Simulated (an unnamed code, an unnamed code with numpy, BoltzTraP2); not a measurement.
# Strain and the band edges of CdSiN2 (invented, alpha-NaFeO2 type)

Wanted: volume and shear deformation potentials of CdSiN2 (invented, alpha-NaFeO2 type), with elastic constants from the same runs. The cell was relaxed beforehand at this level; its volume lies 5.2 % over that of the starting entry.

Program: the unnamed code. Level of theory: DFT PBE, scalar-relativistic, plane waves, PAW. Results are calculated unless marked as measured.

Most raw output is cut from this account.

### Step 1. The structure

Symmetry: R-3m, No. 166, trigonal system. The conventional cell has a = 2.922 Å, b = 2.922 Å, c = 16.624 Å, α = 90.00°, β = 90.00°, γ = 120.00°. Nearest to Cd lie 6 N at 2.46 Å and 6 Cd at 2.92 Å and 6 Si at 3.24 Å. Si has 6 N at 1.95 Å and 6 Si at 2.92 Å and 6 Cd at 3.24 Å nearest. Nearest to N lie 3 Si at 1.95 Å and 3 Cd at 2.46 Å. Farther neighbours and most contacts between anions are not listed.

### Step 2. Tighter thresholds

The runs that follow take small differences, which need a base closer to rest than an ordinary relaxation gives.

input.yaml reads:

```yaml
crystal:
  lattice:
    - [1.4608161969, 0.8434026245, 5.5414940613]
    - [-1.4608161969, 0.8434026245, 5.5414940613]
    - [0.0, -1.6868052491, 5.5414940613]
  atoms:
    - { symbol: Cd, position: [1.0, 0.0, 0.0] }
    - { symbol: Si, position: [0.5, 0.5, 0.5] }
    - { symbol: "N", position: [0.2255561816, 0.2255561816, 0.2255561816] }
    - { symbol: "N", position: [0.7744438184, 0.7744438184, 0.7744438184] }
kpoints:
  mp_grid: { grid: [12, 12, 12] }
hamiltonian:
  xc: pbe
scf:
  occupations: { method: fixed }
output:
  forces: true
  stress: true
  eigenvalues: true
relax:
  adjacent_minimum: "off"
  f_tol: 0.001
  max_steps: 60
  cell: { stress_tol: 0.01 }
```

The run is started by

```
$ dft run input.yaml --threads 2 --pin off --max-ram 5120MiB --backend cpu --events-out ev --progress --plain --runs-dir out
```

It took 12 s on 2 threads of Arm Neoverse V2, shared host; peak memory 0.43 GiB.

Little changed from the start: no atom moved by 0.005 Å and no cell edge by 0.1 %.

This step gave:

| Item | Value |
| --- | --- |
| free energy | -9658.5547 eV |
| pressure | -0.004081 GPa |
| energy per atom | -2414.6387 eV |
| volume per atom | 10.24 Å³ |
| VBM k | 0.08333, 0.25, -0.1667 |
| CBM k | 0, 0, 0 |
| gap on the ground-state mesh | 1.013 eV |
| direct gap on the ground-state mesh | 1.691 eV |

### Step 3. Effective masses

The curvature is taken from levels at small steps around each extremum, in 13 directions and at two step lengths.

input.yaml reads:

```yaml
crystal:
  lattice:
    - [1.4607639066, 0.8433724347, 5.5414494718]
    - [-1.4607639066, 0.8433724347, 5.5414494718]
    - [0.0, -1.6867448694, 5.5414494718]
  atoms:
    - { symbol: Cd, position: [1.0, 0.0, 0.0] }
    - { symbol: Si, position: [0.5, 0.5, 0.5] }
    - { symbol: "N", position: [0.2255594622, 0.2255594622, 0.2255594622] }
    - { symbol: "N", position: [0.7744405378, 0.7744405378, 0.7744405378] }
kpoints:
  mp_grid: { grid: [12, 12, 12] }
hamiltonian:
  xc: pbe
scf:
  occupations: { method: gaussian, width: 0.01 }
  n_extra_bands: 10
output:
  eigenvalues: true
  eigenstates:
    kpoints:
      - [0.0, 0.0, 0.0]
      - [0.001859902, -0.001859902, 0.0]
      - [0.001073815, 0.001073815, -0.00214763]
      - [0.007055593, 0.007055593, 0.007055593]
      - [0.002074452, -0.000555848, -0.001518604]
      - [0.000555848, -0.002074452, 0.001518604]
      - [0.006304207, 0.003673908, 0.004989057]
      - [-0.003673908, -0.006304207, -0.004989057]
      [... 204 more points cut here ...]
checkpoint:
  read: start.run
  write: ck
  compress: false
  write_wavefunctions: false
  write_every: 100000
```

Run time: 8.1 s. Hardware: 2 threads; peak memory 0.42 GiB.

Numbers from this step:

* gap: 0.9751 eV
* least direct gap at the extrema: 1.691 eV

Principal masses from central differences at 0.008 and 0.03 1/Å; none where several bands meet, where no mass tensor could be fitted or where the gap at the point is too small for a parabola. Band extrema:

```tsv
band	point	k1	k2	k3	valleys in the zone	degeneracy	E - E_VBM (eV)	direct gap there (eV)	m1 (m_e)	m2 (m_e)	m3 (m_e)	DOS mass of one valley (m_e)	conductivity mass (m_e)	non-parabolicity (1/eV)
conduction	Γ	0	0	0	1	1	0.9751	1.691	0.126	0.265	0.265	0.207	0.194	-
conduction	(-0.01,0.38,0.38)	-0.0116	0.381	0.381	6	1	1.739	2.34	0.344	0.402	0.702	0.46	0.44	-
valence	Γ-S_0 0.58	1.00e-4	0.1996	-0.1994	6	1	0	2.899	0.326	1.01	1.49	0.789	0.635	-
valence	(-0.61,-0.44,-0.44)	0.3934	-0.445	-0.445	6	1	-0.3948	3.588	0.337	1.76	4.5	1.39	0.798	-
```

The refined gap is 0.975 eV, 38 meV under the value on the ground-state mesh, which misses an extremum.

### Step 4. Strained cell: uniform, +0.5 %

Uniform scaling of the cell gives the volume potentials and the stiffness against it.

The cell differs from the one that the last finished run ended in (a 5.792 → 5.821 Å, b 5.792 → 5.821 Å, c 5.792 → 5.821 Å).

input.yaml reads:

```yaml
crystal:
  lattice:
    - [1.4680677261, 0.8475892968, 5.5691567191]
    - [-1.4680677261, 0.8475892968, 5.5691567191]
    - [0.0, -1.6951785937, 5.5691567191]
  atoms:
    - { symbol: Cd, position: [1.0, 0.0, 0.0] }
    - { symbol: Si, position: [0.5, 0.5, 0.5] }
    - { symbol: "N", position: [0.2255594622, 0.2255594622, 0.2255594622] }
    - { symbol: "N", position: [0.7744405378, 0.7744405378, 0.7744405378] }
kpoints:
  mp_grid: { grid: [9, 9, 9] }
hamiltonian:
  xc: pbe
scf:
  occupations: { method: gaussian, width: 0.01 }
  n_extra_bands: 7
output:
  forces: true
  stress: true
  eigenvalues: true
  eigenstates:
    kpoints:
      - [0.0, 0.0, 0.0]
      - [-0.00011304, -0.199561335, 0.199420199]
      - [-0.00011304, 0.199420199, -0.199561335]
      - [-0.199561335, -0.00011304, 0.199420199]
      - [0.199420199, -0.00011304, -0.199561335]
      - [-0.199561335, 0.199420199, -0.00011304]
      - [0.199420199, -0.199561335, -0.00011304]
  write_potential: true
  volumetric_format: npy
relax:
  adjacent_minimum: "off"
  f_tol: 0.002
  max_steps: 30
```

Elapsed: 6.9 s, on 2 threads; peak memory 0.37 GiB.

No atom moved by 0.005 Å in the relaxation.

From the run's Fermi level; bands 1 to 17 are filled. Levels at the listed points:

```tsv
k1	k2	k3	band 15 (eV)	band 16 (eV)	band 17 (eV)	band 18 (eV)	band 19 (eV)	band 20 (eV)
0	0	0	-1.667	-1.124	-1.124	0.446	4.955	6.122
-1.00e-4	-0.1996	0.1994	-3.358	-2.669	-0.4092	2.408	6.201	7.562
-1.00e-4	0.1994	-0.1996	-3.358	-2.669	-0.4092	2.408	6.201	7.562
-0.1996	-1.00e-4	0.1994	-3.358	-2.669	-0.4092	2.408	6.201	7.562
0.1994	-1.00e-4	-0.1996	-3.358	-2.669	-0.4092	2.408	6.201	7.562
-0.1996	0.1994	-1.00e-4	-3.358	-2.669	-0.4092	2.408	6.201	7.562
0.1994	-0.1996	-1.00e-4	-3.358	-2.669	-0.4092	2.408	6.201	7.562
```

The pressure is -2.84 GPa.

### Step 5. Strained cell: uniform, -0.5 %

The same strain reversed: the difference of the two runs gives the linear term.

The cell differs from the one that the last finished run ended in (a 5.821 → 5.764 Å, b 5.821 → 5.764 Å, c 5.821 → 5.764 Å).

input.yaml: that of step 4 with these lines changed.

```diff
@@ -2,5 +2,5 @@
   lattice:
-    - [1.4680677261, 0.8475892968, 5.5691567191]
-    - [-1.4680677261, 0.8475892968, 5.5691567191]
-    - [0.0, -1.6951785937, 5.5691567191]
+    - [1.453460087, 0.8391555725, 5.5137422244]
+    - [-1.453460087, 0.8391555725, 5.5137422244]
+    - [0.0, -1.678311145, 5.5137422244]
   atoms:
```

Run time: 6.7 s. Hardware: 2 threads; peak memory 0.37 GiB.

Hardly anything moved in the relaxation; the energy changed by under 0.2 meV an atom.

From the run's Fermi level; bands 1 to 17 are filled. Levels at the listed points:

```tsv
k1	k2	k3	band 15 (eV)	band 16 (eV)	band 17 (eV)	band 18 (eV)	band 19 (eV)	band 20 (eV)
0	0	0	-1.805	-1.247	-1.247	0.567	4.987	6.325
-1.00e-4	-0.1996	0.1994	-3.546	-2.86	-0.529	2.45	6.321	7.663
-1.00e-4	0.1994	-0.1996	-3.546	-2.86	-0.529	2.45	6.321	7.663
-0.1996	-1.00e-4	0.1994	-3.546	-2.86	-0.529	2.45	6.321	7.663
0.1994	-1.00e-4	-0.1996	-3.546	-2.86	-0.529	2.45	6.321	7.663
-0.1996	0.1994	-1.00e-4	-3.546	-2.86	-0.529	2.45	6.321	7.663
0.1994	-0.1996	-1.00e-4	-3.546	-2.86	-0.529	2.45	6.321	7.663
```

The pressure is 3.05 GPa.

### Step 6. Strained cell: along x, +0.5 %

A stretch along x gives the potentials and stresses for that axis.

input.yaml: that of step 5 with these lines changed.

```diff
@@ -2,5 +2,5 @@
   lattice:
-    - [1.453460087, 0.8391555725, 5.5137422244]
-    - [-1.453460087, 0.8391555725, 5.5137422244]
-    - [0.0, -1.678311145, 5.5137422244]
+    - [1.4680677261, 0.8433724347, 5.5414494718]
+    - [-1.4680677261, 0.8433724347, 5.5414494718]
+    - [0.0, -1.6867448694, 5.5414494718]
   atoms:
```

The job ended after 16 s (2 threads; peak memory 0.44 GiB).

Hardly anything moved in the relaxation; the energy changed by under 0.2 meV an atom.

From the run's Fermi level; bands 1 to 17 are filled. Levels at the listed points:

```tsv
k1	k2	k3	band 15 (eV)	band 16 (eV)	band 17 (eV)	band 18 (eV)	band 19 (eV)	band 20 (eV)
0	0	0	-1.72	-1.193	-1.192	0.4892	4.916	6.158
-1.00e-4	-0.1996	0.1994	-3.433	-2.748	-0.4668	2.428	6.185	7.555
-1.00e-4	0.1994	-0.1996	-3.433	-2.748	-0.4668	2.428	6.185	7.555
-0.1996	-1.00e-4	0.1994	-3.433	-2.748	-0.4668	2.428	6.185	7.555
0.1994	-1.00e-4	-0.1996	-3.433	-2.748	-0.4668	2.428	6.185	7.555
-0.1996	0.1994	-1.00e-4	-3.457	-2.763	-0.4489	2.442	6.23	7.606
0.1994	-0.1996	-1.00e-4	-3.457	-2.763	-0.4489	2.442	6.23	7.606
```

### Step 7. Strained cell: along x, -0.5 %

input.yaml: that of step 6 with these lines changed.

```diff
@@ -2,4 +2,4 @@
   lattice:
-    - [1.4680677261, 0.8433724347, 5.5414494718]
-    - [-1.4680677261, 0.8433724347, 5.5414494718]
+    - [1.453460087, 0.8433724347, 5.5414494718]
+    - [-1.453460087, 0.8433724347, 5.5414494718]
     - [0.0, -1.6867448694, 5.5414494718]
```

The job ended after 20 s (2 threads; peak memory 0.44 GiB; 40 s of CPU time).

Hardly anything moved in the relaxation; the energy changed by under 0.2 meV an atom.

From the run's Fermi level; bands 1 to 17 are filled. Levels at the listed points:

```tsv
k1	k2	k3	band 15 (eV)	band 16 (eV)	band 17 (eV)	band 18 (eV)	band 19 (eV)	band 20 (eV)
0	0	0	-1.721	-1.18	-1.18	0.5161	5.018	6.284
-1.00e-4	-0.1996	0.1994	-3.474	-2.785	-0.4775	2.425	6.33	7.662
-1.00e-4	0.1994	-0.1996	-3.474	-2.785	-0.4775	2.425	6.33	7.662
-0.1996	-1.00e-4	0.1994	-3.474	-2.785	-0.4775	2.425	6.33	7.662
0.1994	-1.00e-4	-0.1996	-3.474	-2.785	-0.4775	2.425	6.33	7.662
-0.1996	0.1994	-1.00e-4	-3.45	-2.77	-0.4951	2.412	6.285	7.613
0.1994	-0.1996	-1.00e-4	-3.45	-2.77	-0.4951	2.412	6.285	7.613
```

### Step 8. Strained cell: along z, +0.5 %

A stretch along z gives the potentials and stresses for that axis.

input.yaml: that of step 7 with these lines changed.

```diff
@@ -2,5 +2,5 @@
   lattice:
-    - [1.453460087, 0.8433724347, 5.5414494718]
-    - [-1.453460087, 0.8433724347, 5.5414494718]
-    - [0.0, -1.6867448694, 5.5414494718]
+    - [1.4607639066, 0.8433724347, 5.5691567191]
+    - [-1.4607639066, 0.8433724347, 5.5691567191]
+    - [0.0, -1.6867448694, 5.5691567191]
   atoms:
```

It took 6.9 s on 2 threads; peak memory 0.37 GiB; 13 s of CPU time.

From the run's Fermi level; bands 1 to 17 are filled. Levels at the listed points:

```tsv
k1	k2	k3	band 15 (eV)	band 16 (eV)	band 17 (eV)	band 18 (eV)	band 19 (eV)	band 20 (eV)
0	0	0	-1.67	-1.113	-1.113	0.4699	5.054	6.246
-1.00e-4	-0.1996	0.1994	-3.384	-2.697	-0.4334	2.394	6.314	7.632
-1.00e-4	0.1994	-0.1996	-3.384	-2.697	-0.4334	2.394	6.314	7.632
-0.1996	-1.00e-4	0.1994	-3.384	-2.697	-0.4334	2.394	6.314	7.632
0.1994	-1.00e-4	-0.1996	-3.384	-2.697	-0.4334	2.394	6.314	7.632
-0.1996	0.1994	-1.00e-4	-3.384	-2.697	-0.4334	2.394	6.314	7.632
0.1994	-0.1996	-1.00e-4	-3.384	-2.697	-0.4334	2.394	6.314	7.632
```

### Step 9. Strained cell: along z, -0.5 %

input.yaml: that of step 8 with these lines changed.

```diff
@@ -2,5 +2,5 @@
   lattice:
-    - [1.4607639066, 0.8433724347, 5.5691567191]
-    - [-1.4607639066, 0.8433724347, 5.5691567191]
-    - [0.0, -1.6867448694, 5.5691567191]
+    - [1.4607639066, 0.8433724347, 5.5137422244]
+    - [-1.4607639066, 0.8433724347, 5.5137422244]
+    - [0.0, -1.6867448694, 5.5137422244]
   atoms:
```

Elapsed: 6.8 s, on 2 threads; peak memory 0.37 GiB.

From the run's Fermi level; bands 1 to 17 are filled. Levels at the listed points:

```tsv
k1	k2	k3	band 15 (eV)	band 16 (eV)	band 17 (eV)	band 18 (eV)	band 19 (eV)	band 20 (eV)
0	0	0	-1.8	-1.256	-1.256	0.5418	4.888	6.202
-1.00e-4	-0.1996	0.1994	-3.517	-2.83	-0.5034	2.465	6.208	7.591
-1.00e-4	0.1994	-0.1996	-3.517	-2.83	-0.5034	2.465	6.208	7.591
-0.1996	-1.00e-4	0.1994	-3.517	-2.83	-0.5034	2.465	6.208	7.591
0.1994	-1.00e-4	-0.1996	-3.517	-2.83	-0.5034	2.465	6.208	7.591
-0.1996	0.1994	-1.00e-4	-3.517	-2.83	-0.5034	2.465	6.208	7.591
0.1994	-0.1996	-1.00e-4	-3.517	-2.83	-0.5034	2.465	6.208	7.591
```

### Step 10. Deformation potentials

Levels of different cells share no zero. Differences between bands need none; single edges are taken against a deep semicore band.

This step: DFT PBE, scalar-relativistic, plane waves, PAW (unnamed code with numpy post-processing).

This step gave:

```yaml
modulus_for_uniform_scaling_voigt: 196.6 GPa
conduction_volume_potential: -8.487 eV, from the deepest semicore band
valence_volume_potential: -0.464 eV, from the deepest semicore band
longitudinal_constants: 410.6, 410.6, 372.6 GPa, along x, y and z of the run's Cartesian frame, ions relaxed
effective_acoustic_potentials: 9.65, 2.44 eV, electrons and holes, as the scattering model takes them: the volume part, with a shear part where a uniaxial potential or b and d were obtained; below cubic symmetry the r.m.s. over the strain directions that were run, each counted once
bulk_modulus: 195.2 GPa
volume_deformation_potential_of_the_gap: -8.023 eV, dE_gap/dlnV
pressure_coefficient_of_the_gap: 43.6 meV/GPa
```

Central differences at +-0.005; hydro per unit volume strain; mean over a degenerate set; potential at the nuclei: smooth potential under a Gaussian of 0.2 Å, mean over atoms; neither reference gives absolute potentials. Deformation, by row:

```tsv
strain	band	point	kx (Å⁻¹)	ky (Å⁻¹)	kz (Å⁻¹)	dE/d(strain), from the electrostatic potential at the nuclei (eV)	the same from the deepest semicore band (eV)	lowest branch less the mean (eV)	highest branch less the mean (eV)
hydro	conduction	Γ	0	0	0	-	-8.487	-	-
hydro	valence	Γ-S_0 0.58	0.429	-0.743	0	-	-0.464	-	-
xx	conduction	Γ	0	0	0	-	-6.819	-	-
xx	valence	Γ-S_0 0.58	0.429	-0.743	0	-	-3.058	-	-
xx	valence	Γ-S_0 0.58	-0.429	0.743	0	-	-3.056	-	-
xx	valence	Γ-S_0 0.58	-0.858	0	0	-	0.498	-	-
zz	conduction	Γ	0	0	0	-	-11.82	-	-
zz	valence	Γ-S_0 0.58	0.429	-0.743	0	-	2.368	-	-
```

One per cent more volume, by uniform scaling, moves the gap of 0.98 eV by -80 meV.

### Step 11. Outcome

* modulus for uniform scaling (Voigt): 196.6 GPa
* conduction volume potential: -8.487 eV, from the deepest semicore band
* valence volume potential: -0.464 eV, from the deepest semicore band
* longitudinal constants: 410.6, 410.6, 372.6 GPa, along x, y and z of the run's Cartesian frame, ions relaxed
* effective acoustic potentials: 9.65, 2.44 eV, electrons and holes, as the scattering model takes them: the volume part, with a shear part where a uniaxial potential or b and d were obtained; below cubic symmetry the r.m.s. over the strain directions that were run, each counted once
* bulk modulus: 195.2 GPa
* volume deformation potential of the gap: -8.023 eV, dE_gap/dlnV
* pressure coefficient of the gap: 43.6 meV/GPa

In words: The gap changes by -8.02 eV per unit of uniform volume strain, and by 44 meV per GPa of hydrostatic pressure. Uniform shrinking of the cell opens the gap. Differences between bands need no reference. Shifts of a single edge depend on the reference, and the one used here is not absolute. Spin–orbit coupling is left out, which can shift and split bands of the heavier elements. The structure was built on a prototype and is not known to exist; its stability against other structures was not tested. Heavy hole masses rest on level differences of a few meV, which the changing plane-wave count disturbs at this cutoff; they can be off by a quarter. Below cubic symmetry pressure strains the axes unequally, so the pressure coefficient is built from the potentials along the axes and differs from −a/B.

[Launcher and loader lines and one remark on files are left out of these logs.]

[Logs are printed without paths, hosts, clocks, repeated set-up lines and the standing remarks that a program may print on its own settings, such as how far it seeks lower states.]

[Hosts, paths, dates, database ids (printed as entryN), source tags and the programs' standing remarks are cut or masked in the printed files.]
